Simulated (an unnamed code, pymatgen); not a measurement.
# What does Li₂SnP₂ look like in a diffractometer?

Space group P-3m1 (no. 164), a = 3.8972 Å, c = 6.6510 Å.

```
site  atom    x    y       z
  1a    Sn    0    0       0
  2d     P  1/3  2/3  0.2273
  2d    Li  1/3  2/3  0.6152
```

The structure is made up (other elements in a known structure type) and was relaxed with DFT (PBEsol) in that symmetry; it need not be stable.

Predict the lines for Cu Kα (mean) X-rays, λ = 1.54184 Å, 0° to 75° (lines of intensity 0.5 or more), with isotropic B of 0.65 Å² (Sn), 0.79 Å² (P) and 1.22 Å² (Li).

| 2θ (°) | d (Å) | I | hkl |
| --- | --- | --- | --- |
| 13.312 | 6.6510 | 100.0 | 001 |
| 26.408 | 3.3751 | 27.7 | 100 |
| 26.809 | 3.3255 | 4.6 | 002 |
| 29.683 | 3.0097 | 98.9 | 011 |
| 37.985 | 2.3688 | 67.8 | 012 |
| 40.697 | 2.2170 | 4.1 | 003 |
| 46.611 | 1.9486 | 28.8 | 110 |
| 48.694 | 1.8700 | 20.5 | 111 |
| 49.170 | 1.8530 | 26.6 | 103 |
| 54.366 | 1.6875 | 3.6 | 200 |
| 54.587 | 1.6812 | 4.1 | 112 |
| 55.245 | 1.6627 | 3.9 | 004 |
| 56.239 | 1.6357 | 14.2 | 201 |
| 61.633 | 1.5049 | 14.3 | 202 |
| 62.243 | 1.4916 | 6.7 | 104 |
| 63.569 | 1.4636 | 6.0 | 113 |
| 70.076 | 1.3428 | 8.2 | 023 |
| 70.838 | 1.3302 | 1.9 | 005 |
| 74.362 | 1.2757 | 2.6 | 210 |

The strongest lines are 001 at 13.31°, 011 at 29.68° and 012 at 37.98°. Calculated with pymatgen: kinematic powder X-ray diffraction, neutral independent atoms without anomalous dispersion, Lorentz-polarisation factor of an unpolarised beam without monochromator. The library's third form-factor coefficient of Sn was corrected from 2.118 to 2.78. In this Laue class inequivalent planes fall at the same angle; a line is named by one strong member, which may differ between radiations.

Predict the lines for neutrons of λ = 1.909 Å, 10° to 80° (lines of intensity 0.5 or more), with no thermal factor.

```
2θ (°)   d (Å)      I  hkl
16.502  6.6510   63.1  001
32.856  3.3751    4.1  100
33.360  3.3255    2.5  002
36.980  3.0097  100.0  011
47.525  2.3688   61.0  102
58.660  1.9486   26.8  110
61.385  1.8700   34.5  111
62.010  1.8530   36.0  103
68.891  1.6875    1.2  200
69.185  1.6812    4.4  112
70.066  1.6627   14.8  004
71.400  1.6357   34.5  201
78.733  1.5049   29.1  202
79.574  1.4916    6.9  104
```

The strongest lines are 011 at 36.98°, 001 at 16.50° and 102 at 47.52°. These are simulated lines (pymatgen; kinematic powder neutron diffraction, constant wavelength, bound coherent scattering lengths of natural elements, Lorentz factor 1/(sin² θ cos θ), nuclear scattering alone). In this Laue class inequivalent planes fall at the same angle; a line is named by one strong member, which may differ between radiations.

Scattering powers: Sn Z = 50, b = 6.225 fm, P Z = 15, b = 5.13 fm and Li Z = 3, b = -1.9 fm. Li scatters neutrons with a negative length.

Wall times of the underlying runs (Li2SnP2), all on 4 threads of Arm Neoverse V1, shared host:

| program | run | level | atoms | k-mesh | cutoff | wall time |
| --- | --- | --- | --- | --- | --- | --- |
| pymatgen | X-ray powder pattern | – | – | – | – | 1.5 s |
| pymatgen | neutron powder pattern | – | – | – | – | 1.5 s |
| unnamed code | cell relaxation | PBEsol | 5 | 8×8×4 | 420 eV | 6.9 s |

[Logs are printed without paths, hosts, clocks, repeated set-up lines and the standing remarks that a program may print on its own settings, such as how far it seeks lower states.]

[A formula made up here can match a known compound.]
